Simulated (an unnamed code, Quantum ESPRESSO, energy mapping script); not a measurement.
# MnSe in the zinc-blende structure: exchange couplings from total energies

How strongly do the moments of MnSe in the zinc-blende structure couple under PBE+U (4.6 eV), QE, GBRV? The plan is to run several orders and fit a Heisenberg model.

Method: PBE with U = 4.6 eV on Mn d, ortho-atomic projectors; plane waves, U on orthogonalised atomic orbitals unless named otherwise, collinear spin, no spin–orbit coupling, in Quantum ESPRESSO 7.5.

### Step 1. Set-up

The structure is cubic, space group F-43m (No. 216). The conventional cell has a = 6.043 Å, b = 6.043 Å, c = 6.043 Å, α = 90.00°, β = 90.00°, γ = 90.00°. Nearest to Mn lie 4 Se at 2.62 Å. Nearest to Se lie 4 Mn at 2.62 Å. zincblende prototype, lattice guessed from radii. Farther neighbours and most contacts between anions are not listed.

This cell was built for the study (zincblende prototype, lattice guessed from radii), not taken from an experiment; the compound need not form in this structure.

The cell was relaxed beforehand in the unnamed code under PBE with U = 4.2 eV on Mn d, ortho-atomic projectors, from parallel moments.

A Hubbard U penalises fractional filling of the shell. It raises the cost of virtual hops to the neighbours, so couplings that rest on such hops usually weaken. These runs use Quantum ESPRESSO.

### Step 2. Probe run

One run in the crystal's own cell, under PBE with U = 3.4 eV on Mn d, ortho-atomic projectors, Quantum ESPRESSO with GBRV potentials, shows which elements keep a moment. Transition or f elements with 0.3 μB or more enter the spin model; moments induced on other atoms do not.

pw.in reads:

```
&control
  calculation = 'scf'
  prefix = 'pw'
  outdir = './tmp/'
  pseudo_dir = './pseudo/'
  verbosity = 'low'
/
&system
  ibrav = 0
  nat = 2
  ntyp = 2
  ecutwfc = 45
  ecutrho = 360
  nbnd = 21
  occupations = 'smearing'
  smearing = 'fd'
  degauss = 0.00367493
  nspin = 2
  starting_magnetization(1) = 0.3000
/
&electrons
  conv_thr = 5.0e-09
  electron_maxstep = 120
  mixing_beta = 0.3
  mixing_mode = 'plain'
/
ATOMIC_SPECIES
  Mn 54.9380 Mn.upf
  Se 78.9710 Se.upf
CELL_PARAMETERS angstrom
  0.00000000 3.02159595 3.02159595
  3.02159595 0.00000000 3.02159595
  3.02159595 3.02159595 0.00000000
ATOMIC_POSITIONS crystal
  Mn 0.00000000 0.00000000 0.00000000
  Se 0.25000000 0.25000000 0.25000000
K_POINTS automatic
  6 6 6 0 0 0
HUBBARD {ortho-atomic}
U Mn-3d 3.4
```

Run with:

```
$ OMP_NUM_THREADS=1 mpirun -n 8 pw.x -nk 8 -in pw.in > pw.out
```

What it wrote:

```text
Program PWSCF v.7.5 starts
[...]
unit-cell volume          =     372.3366 (a.u.)^3
     number of atoms/cell      =            2
[...]
number of electrons       =        21.00
     number of Kohn-Sham states=           21
     kinetic-energy cutoff     =      45.0000  Ry
     charge density cutoff     =     360.0000  Ry
     scf convergence threshold =      5.0E-09
[...]
Exchange-correlation= SLA  PW   PBE  PBE
[...]
Hubbard projectors: ortho-atomic
     Hubbard parameters of DFT+U (Dudarev formulation) in eV:
[...]
atomic species   magnetization
[...]
24 Sym. Ops. (no inversion) found
[...]
number of k points=    16  Fermi-Dirac smearing, width (Ry)=  0.0037
[...]
Number of occupied Hubbard levels =    5.0000
     Atomic wfc used for Hubbard projectors are orthogonalized
[...]
iteration #  1     ecut=    45.00 Ry     beta= 0.30
[...]
Number of occupied Hubbard levels =    4.9727
     total energy              =    -254.72256944 Ry
     estimated scf accuracy    <       0.50709468 Ry
     total magnetization       =     5.00 Bohr mag/cell
     absolute magnetization    =     5.00 Bohr mag/cell
     iteration #  2     ecut=    45.00 Ry     beta= 0.30
[...]
total energy              =    -254.81481012 Ry
     estimated scf accuracy    <       0.02161745 Ry
     total magnetization       =     5.00 Bohr mag/cell
     absolute magnetization    =     5.00 Bohr mag/cell
     iteration #  3     ecut=    45.00 Ry     beta= 0.30
[...]
total energy              =    -254.82199334 Ry
     estimated scf accuracy    <       0.00967656 Ry
     total magnetization       =     5.00 Bohr mag/cell
     absolute magnetization    =     5.00 Bohr mag/cell
[...]
total energy              =    -254.82290716 Ry
[...]
iteration # 10     ecut=    45.00 Ry     beta= 0.30
[...]
total energy              =    -254.82290724 Ry
     estimated scf accuracy    <          9.4E-09 Ry
     total magnetization       =     5.00 Bohr mag/cell
     absolute magnetization    =     5.00 Bohr mag/cell
     iteration # 11     ecut=    45.00 Ry     beta= 0.30
[...]
Magnetic moment per site  (integrated on atomic sphere of radius R)
     atom   1 (R=0.253)  charge= 13.1447  magn=  4.5094
     atom   2 (R=0.253)  charge=  4.1006  magn=  0.0153
     End of self-consistent calculation
     =================== HUBBARD OCCUPATIONS ===================
[...]
eigenvalues:
[...]
eigenvectors (columns):
[...]
occupation matrix ns (before diag.):
[...]
Number of occupied Hubbard levels =    5.2099
 ------ SPIN UP ------------
          k = 0.0000 0.0000 0.0000 (  1917 PWs)   bands (ev):
   -76.8176 -45.5381 -45.5381 -45.5381  -7.4105  -0.0916  -0.0916  -0.0916
     0.5415   0.5415   5.4952   5.4952   5.4952   6.1615  11.0756  11.0756
[...]
k = 0.1179 0.1179-0.1179 (  1901 PWs)   bands (ev):
   -76.8176 -45.5384 -45.5381 -45.5381  -7.3081  -0.0760  -0.0446  -0.0446
[...]
k = 0.2357 0.2357-0.2357 (  1898 PWs)   bands (ev):
[...]
k =-0.3536-0.3536 0.3536 (  1892 PWs)   bands (ev):
[...]
k = 0.2357 0.0000-0.0000 (  1908 PWs)   bands (ev):
[...]
k =-0.2357-0.4714 0.4714 (  1895 PWs)   bands (ev):
[...]
k =-0.1179-0.3536 0.3536 (  1906 PWs)   bands (ev):
[...]
k = 0.0000-0.2357 0.2357 (  1907 PWs)   bands (ev):
[...]
k =-0.7071 0.0000 0.0000 (  1868 PWs)   bands (ev):
[...]
k =-0.7071 0.2357 0.0000 (  1892 PWs)   bands (ev):
[...]
------ SPIN DOWN ----------
          k = 0.0000 0.0000 0.0000 (  1917 PWs)   bands (ev):
[...]
k = 0.3536 0.1179-0.1179 (  1908 PWs)   bands (ev):
[...]
k = 0.0000-0.2357 0.2357 (  1907 PWs)   bands (ev):
[...]
k = 0.4714 0.0000-0.0000 (  1900 PWs)   bands (ev):
[...]
k =-0.7071 0.0000 0.0000 (  1868 PWs)   bands (ev):
[...]
k =-0.2357-0.4714 0.7071 (  1902 PWs)   bands (ev):
[...]
k =-0.1179-0.3536 0.5893 (  1892 PWs)   bands (ev):
[...]
14.2076  15.5930  17.5425  18.7647  19.8600
          k =-0.7071 0.2357 0.0000 (  1892 PWs)   bands (ev):
   -71.6695 -40.5022 -40.5016 -40.5015  -6.6628   1.8372   2.6843   3.0516
     7.1300   7.8190   8.3040   8.3571   8.7124  10.9199  11.7733  13.6414
    13.8921  16.8089  18.4011  18.5692  18.9594
     the Fermi energy is     5.8571 ev
!    total energy              =    -254.82290729 Ry
     estimated scf accuracy    <          2.3E-09 Ry
     smearing contrib. (-TS)   =      -0.00000060 Ry
     internal energy E=F+TS    =    -254.82290669 Ry
     The total energy is F=E-TS. E is the sum of the following terms:
     one-electron contribution =    -170.55382544 Ry
     hartree contribution      =      89.52159408 Ry
     xc contribution           =     -56.39665729 Ry
     ewald contribution        =    -117.42557839 Ry
     Hubbard energy            =       0.03156034 Ry
     total magnetization       =     5.00 Bohr mag/cell
     absolute magnetization    =     5.00 Bohr mag/cell
     convergence has been achieved in  11 iterations
=------------------------------------------------------------------------------=
   JOB DONE.
=------------------------------------------------------------------------------=
```

The job ended after 7.1 s (8 MPI ranks of Arm Neoverse V1, shared host; peak memory 0.8 GiB; 56 s of CPU time).

Spin moment in the sphere by atom:

```
atom  spin moment in the sphere (μB)
 Mn1                            4.51
 Se2                            0.02
```

The run ends ferromagnetic; Mn carries the moments.

### Step 3. Order 1: parallel, cell A of 4 atoms

Each cell gets its own parallel run on the same mesh, so that most of the mesh error cancels in the differences.

The potential files are GBRV's for PBE; pw.x takes the functional from them.

pw.in reads:

```
&control
  calculation = 'scf'
  prefix = 'pw'
  outdir = './tmp/'
  pseudo_dir = './pseudo/'
  verbosity = 'low'
/
&system
  ibrav = 0
  nat = 4
  ntyp = 2
  ecutwfc = 45
  ecutrho = 360
  nbnd = 38
  occupations = 'smearing'
  smearing = 'fd'
  degauss = 0.00367493
  nspin = 2
  starting_magnetization(1) = 0.3000
/
&electrons
  conv_thr = 1.0e-08
  electron_maxstep = 120
  mixing_beta = 0.3
  mixing_mode = 'plain'
/
ATOMIC_SPECIES
  Mn 54.9380 Mn.upf
  Se 78.9710 Se.upf
CELL_PARAMETERS angstrom
  0.00000000 -3.02159595 -3.02159595
  -3.02159595 0.00000000 -3.02159595
  3.02159595 3.02159595 -6.04319191
ATOMIC_POSITIONS crystal
  Mn 0.50000000 0.50000000 0.50000000
  Mn 0.00000000 0.00000000 0.00000000
  Se 0.12500000 0.12500000 0.62500000
  Se 0.62500000 0.62500000 0.12500000
K_POINTS automatic
  6 6 6 0 0 0
HUBBARD {ortho-atomic}
U Mn-3d 4.6
```

What it wrote:

```text
[banner, memory and clock lines left out]
Program PWSCF v.7.5 starts
[...]
unit-cell volume          =     744.6733 (a.u.)^3
     number of atoms/cell      =            4
[...]
number of electrons       =        42.00
     number of Kohn-Sham states=           38
     kinetic-energy cutoff     =      45.0000  Ry
     charge density cutoff     =     360.0000  Ry
     scf convergence threshold =      1.0E-08
[...]
Exchange-correlation= SLA  PW   PBE  PBE
[...]
Hubbard projectors: ortho-atomic
     Hubbard parameters of DFT+U (Dudarev formulation) in eV:
[...]
atomic species   magnetization
[...]
6 Sym. Ops. (no inversion) found
[...]
number of k points=    32  Fermi-Dirac smearing, width (Ry)=  0.0037
[...]
Number of occupied Hubbard levels =   10.0000
     Atomic wfc used for Hubbard projectors are orthogonalized
[...]
iteration #  1     ecut=    45.00 Ry     beta= 0.30
[...]
Number of occupied Hubbard levels =    9.9673
     total energy              =    -509.45464842 Ry
     estimated scf accuracy    <       0.94365372 Ry
     total magnetization       =    10.00 Bohr mag/cell
     absolute magnetization    =    10.03 Bohr mag/cell
     iteration #  2     ecut=    45.00 Ry     beta= 0.30
[...]
total energy              =    -509.60626578 Ry
     estimated scf accuracy    <       0.05364477 Ry
     total magnetization       =    10.00 Bohr mag/cell
     absolute magnetization    =    10.01 Bohr mag/cell
     iteration #  3     ecut=    45.00 Ry     beta= 0.30
[...]
total energy              =    -509.62350754 Ry
     estimated scf accuracy    <       0.01906450 Ry
     total magnetization       =    10.00 Bohr mag/cell
     absolute magnetization    =    10.00 Bohr mag/cell
     iteration #  4     ecut=    45.00 Ry     beta= 0.30
[...]
total energy              =    -509.62486498 Ry
     estimated scf accuracy    <       0.00251253 Ry
     total magnetization       =    10.00 Bohr mag/cell
     absolute magnetization    =    10.03 Bohr mag/cell
     iteration #  5     ecut=    45.00 Ry     beta= 0.30
[...]
total energy              =    -509.62505130 Ry
     estimated scf accuracy    <       0.00030783 Ry
     total magnetization       =    10.00 Bohr mag/cell
     absolute magnetization    =    10.03 Bohr mag/cell
     iteration #  6     ecut=    45.00 Ry     beta= 0.30
[...]
total energy              =    -509.62519159 Ry
     estimated scf accuracy    <       0.00020259 Ry
     total magnetization       =    10.00 Bohr mag/cell
     absolute magnetization    =    10.03 Bohr mag/cell
     iteration #  7     ecut=    45.00 Ry     beta= 0.30
[...]
total energy              =    -509.62520313 Ry
     estimated scf accuracy    <       0.00002766 Ry
     total magnetization       =    10.00 Bohr mag/cell
     absolute magnetization    =    10.03 Bohr mag/cell
     iteration #  8     ecut=    45.00 Ry     beta= 0.30
[...]
total energy              =    -509.62521269 Ry
     estimated scf accuracy    <       0.00000023 Ry
     total magnetization       =    10.00 Bohr mag/cell
     absolute magnetization    =    10.04 Bohr mag/cell
     iteration #  9     ecut=    45.00 Ry     beta= 0.30
[...]
total energy              =    -509.62521366 Ry
     estimated scf accuracy    <       0.00000025 Ry
     total magnetization       =    10.00 Bohr mag/cell
     absolute magnetization    =    10.04 Bohr mag/cell
     iteration # 10     ecut=    45.00 Ry     beta= 0.30
[...]
total energy              =    -509.62521377 Ry
     estimated scf accuracy    <       0.00000011 Ry
     total magnetization       =    10.00 Bohr mag/cell
     absolute magnetization    =    10.04 Bohr mag/cell
     iteration # 11     ecut=    45.00 Ry     beta= 0.30
[...]
total energy              =    -509.62521383 Ry
     estimated scf accuracy    <       0.00000001 Ry
     total magnetization       =    10.00 Bohr mag/cell
     absolute magnetization    =    10.04 Bohr mag/cell
     iteration # 12     ecut=    45.00 Ry     beta= 0.30
[...]
Magnetic moment per site  (integrated on atomic sphere of radius R)
     atom   1 (R=0.253)  charge= 13.1338  magn=  4.5447
     atom   2 (R=0.253)  charge= 13.1338  magn=  4.5447
     atom   3 (R=0.253)  charge=  4.1072  magn= -0.0047
     atom   4 (R=0.253)  charge=  4.1072  magn= -0.0047
     End of self-consistent calculation
     =================== HUBBARD OCCUPATIONS ===================
     ------------------------ ATOM    1 ------------------------
     Tr[ns(  1)] (up, down, total) =   4.97525  0.20470  5.17995
     Atomic magnetic moment for atom   1 =   4.77055
     SPIN  1
     eigenvalues:
       0.993  0.993  0.993  0.998  0.998
     eigenvectors (columns):
      -0.000  0.000  0.000  0.571 -0.821
[...]
-76.9361 -76.9361 -45.6545 -45.6541 -45.6538 -45.6538 -45.6537 -45.6537
    -7.2756  -7.0719  -0.6448  -0.6448  -0.6438  -0.5790  -0.5790  -0.3710
[...]
11.6072  11.7505  15.0387  15.0680  15.0680  15.5594
          k =-0.1768-0.1768 0.1768 (  3796 PWs)   bands (ev):
[...]
11.5779  11.5779  15.0435  15.0435  15.0435  15.2497
          k =-0.1768 0.0589-0.0589 (  3792 PWs)   bands (ev):
[...]
12.1098  12.6641  14.2643  15.4913  15.8191  16.2181
          k =-0.1179 0.1179-0.1179 (  3796 PWs)   bands (ev):
[...]
12.2494  12.4395  15.0681  15.0682  15.1892  15.7082
          k =-0.0589 0.1768-0.1768 (  3813 PWs)   bands (ev):
[...]
11.8745  12.3996  14.4810  14.8776  15.1724  16.3467
          k =-0.3536-0.1179 0.1179 (  3815 PWs)   bands (ev):
[...]
11.8182  12.4543  14.1465  14.2163  15.6722  16.5174
          k =-0.2946-0.0589 0.0589 (  3806 PWs)   bands (ev):
[...]
12.0635  12.2863  13.4603  14.4252  16.2900  16.3319
          k =-0.2357 0.0000-0.0000 (  3814 PWs)   bands (ev):
[...]
12.0045  12.0759  13.5320  15.1413  16.1428  16.3158
          k =-0.3536 0.1179-0.1179 (  3804 PWs)   bands (ev):
[...]
k =-0.2946 0.1768-0.1768 (  3787 PWs)   bands (ev):
[...]
k =-0.2357 0.2357-0.2357 (  3784 PWs)   bands (ev):
[...]
k =-0.5303-0.0589 0.0589 (  3808 PWs)   bands (ev):
[...]
k =-0.4714-0.0000 0.0000 (  3806 PWs)   bands (ev):
[...]
k =-0.4125 0.0589-0.0589 (  3799 PWs)   bands (ev):
[...]
k = 0.5303-0.1768 0.1768 (  3782 PWs)   bands (ev):
[...]
k = 0.5893-0.1179 0.1179 (  3781 PWs)   bands (ev):
[...]
k = 0.6482-0.0589 0.0589 (  3791 PWs)   bands (ev):
[... cut ...]
[...]
------ SPIN DOWN ----------
          k = 0.0000 0.0000-0.0000 (  3809 PWs)   bands (ev):
[...]
k = 0.0589 0.0589-0.0589 (  3790 PWs)   bands (ev):
[...]
k = 0.1179 0.1179-0.1179 (  3799 PWs)   bands (ev):
[...]
k =-0.1768-0.1768 0.1768 (  3796 PWs)   bands (ev):
[...]
k =-0.1768 0.0589-0.0589 (  3792 PWs)   bands (ev):
[...]
k =-0.1179 0.1179-0.1179 (  3796 PWs)   bands (ev):
[...]
k =-0.0589 0.1768-0.1768 (  3813 PWs)   bands (ev):
[...]
k =-0.3536-0.1179 0.1179 (  3815 PWs)   bands (ev):
[...]
k =-0.2946-0.0589 0.0589 (  3806 PWs)   bands (ev):
[...]
k =-0.2357 0.0000-0.0000 (  3814 PWs)   bands (ev):
[...]
k =-0.3536 0.1179-0.1179 (  3804 PWs)   bands (ev):
[...]
k =-0.2946 0.1768-0.1768 (  3787 PWs)   bands (ev):
[...]
k =-0.2357 0.2357-0.2357 (  3784 PWs)   bands (ev):
[...]
k =-0.5303-0.0589 0.0589 (  3808 PWs)   bands (ev):
[...]
k =-0.4714-0.0000 0.0000 (  3806 PWs)   bands (ev):
[...]
k =-0.4125 0.0589-0.0589 (  3799 PWs)   bands (ev):
[...]
k = 0.5303-0.1768 0.1768 (  3782 PWs)   bands (ev):
[...]
k = 0.5893-0.1179 0.1179 (  3781 PWs)   bands (ev):
[...]
k = 0.6482-0.0589 0.0589 (  3791 PWs)   bands (ev):
[...]
k = 0.3536-0.3536 0.3536 (  3760 PWs)   bands (ev):
[...]
k =-0.2946-0.0589-0.1768 (  3800 PWs)   bands (ev):
[...]
k =-0.2357-0.0000-0.2357 (  3799 PWs)   bands (ev):
[...]
k =-0.4714-0.2357 0.0000 (  3810 PWs)   bands (ev):
[...]
k =-0.4125-0.1768-0.0589 (  3804 PWs)   bands (ev):
[...]
k = 0.5893-0.3536 0.1179 (  3794 PWs)   bands (ev):
[...]
k = 0.6482-0.2946 0.0589 (  3785 PWs)   bands (ev):
[...]
k = 0.7071-0.2357 0.0000 (  3798 PWs)   bands (ev):
[...]
k = 0.4125-0.5303 0.2946 (  3797 PWs)   bands (ev):
[...]
13.8870  14.7855  16.0862  16.1764  17.2052  17.9737
          k = 0.4714-0.4714 0.2357 (  3781 PWs)   bands (ev):
[...]
13.7713  14.9128  15.8832  16.0059  17.7858  18.0109
          k = 0.5303-0.4125 0.1768 (  3788 PWs)   bands (ev):
[...]
13.9916  14.7944  15.6848  15.7381  17.4541  18.3839
          k = 0.4714-0.4714 0.0000 (  3788 PWs)   bands (ev):
[...]
9.2297   9.2594  10.8760  11.2647  11.7883  12.0577  12.8406  13.6853
    14.0829  14.2318  15.0367  15.5889  16.6824  17.5401
          k = 0.5303-0.4125-0.0589 (  3782 PWs)   bands (ev):
   -71.7425 -71.7425 -40.5729 -40.5729 -40.5724 -40.5724 -40.5722 -40.5722
    -6.6741  -6.6741   1.9293   1.9293   2.4799   2.4799   3.3581   3.3581
     7.7283   7.7283   8.3883   8.3883   8.6350   8.6350   9.0011   9.0011
     9.2446   9.2446  11.0218  11.0218  11.9778  11.9778  13.1623  13.1623
    14.2136  14.2136  15.3608  15.3608  17.0088  17.0088
     the Fermi energy is     5.8322 ev
!    total energy              =    -509.62521388 Ry
     estimated scf accuracy    <          6.2E-10 Ry
     smearing contrib. (-TS)   =      -0.00000040 Ry
     internal energy E=F+TS    =    -509.62521349 Ry
     The total energy is F=E-TS. E is the sum of the following terms:
     one-electron contribution =    -340.93071119 Ry
     hartree contribution      =     178.88324573 Ry
     xc contribution           =    -112.80061067 Ry
     ewald contribution        =    -234.85115671 Ry
     Hubbard energy            =       0.07401936 Ry
     total magnetization       =    10.00 Bohr mag/cell
     absolute magnetization    =    10.04 Bohr mag/cell
     convergence has been achieved in  12 iterations
```

Wall time 35 s (8 MPI ranks); peak memory 1.3 GiB.

Spin moment in the sphere by atom:

```
atom  spin moment in the sphere (μB)
 Mn1                            4.54
 Mn2                            4.54
 Se3                            0.00
 Se4                            0.00
```

The run ends ferromagnetic.

[end of part 1 of 2]

[Logs and program files are shortened in this print: banners, set-up blocks, solver, clock and traceback lines can be left out without a mark of their own.]

[Logs are printed without paths, hosts, clocks, repeated set-up lines and the standing remarks that a program may print on its own settings, such as how far it seeks lower states.]

[Hosts, paths, dates, database ids (printed as entryN), source tags and the programs' standing remarks are cut or masked in the printed files.]

[Where a cell is said to come from a database of computed structures, the database is the Materials Project.]
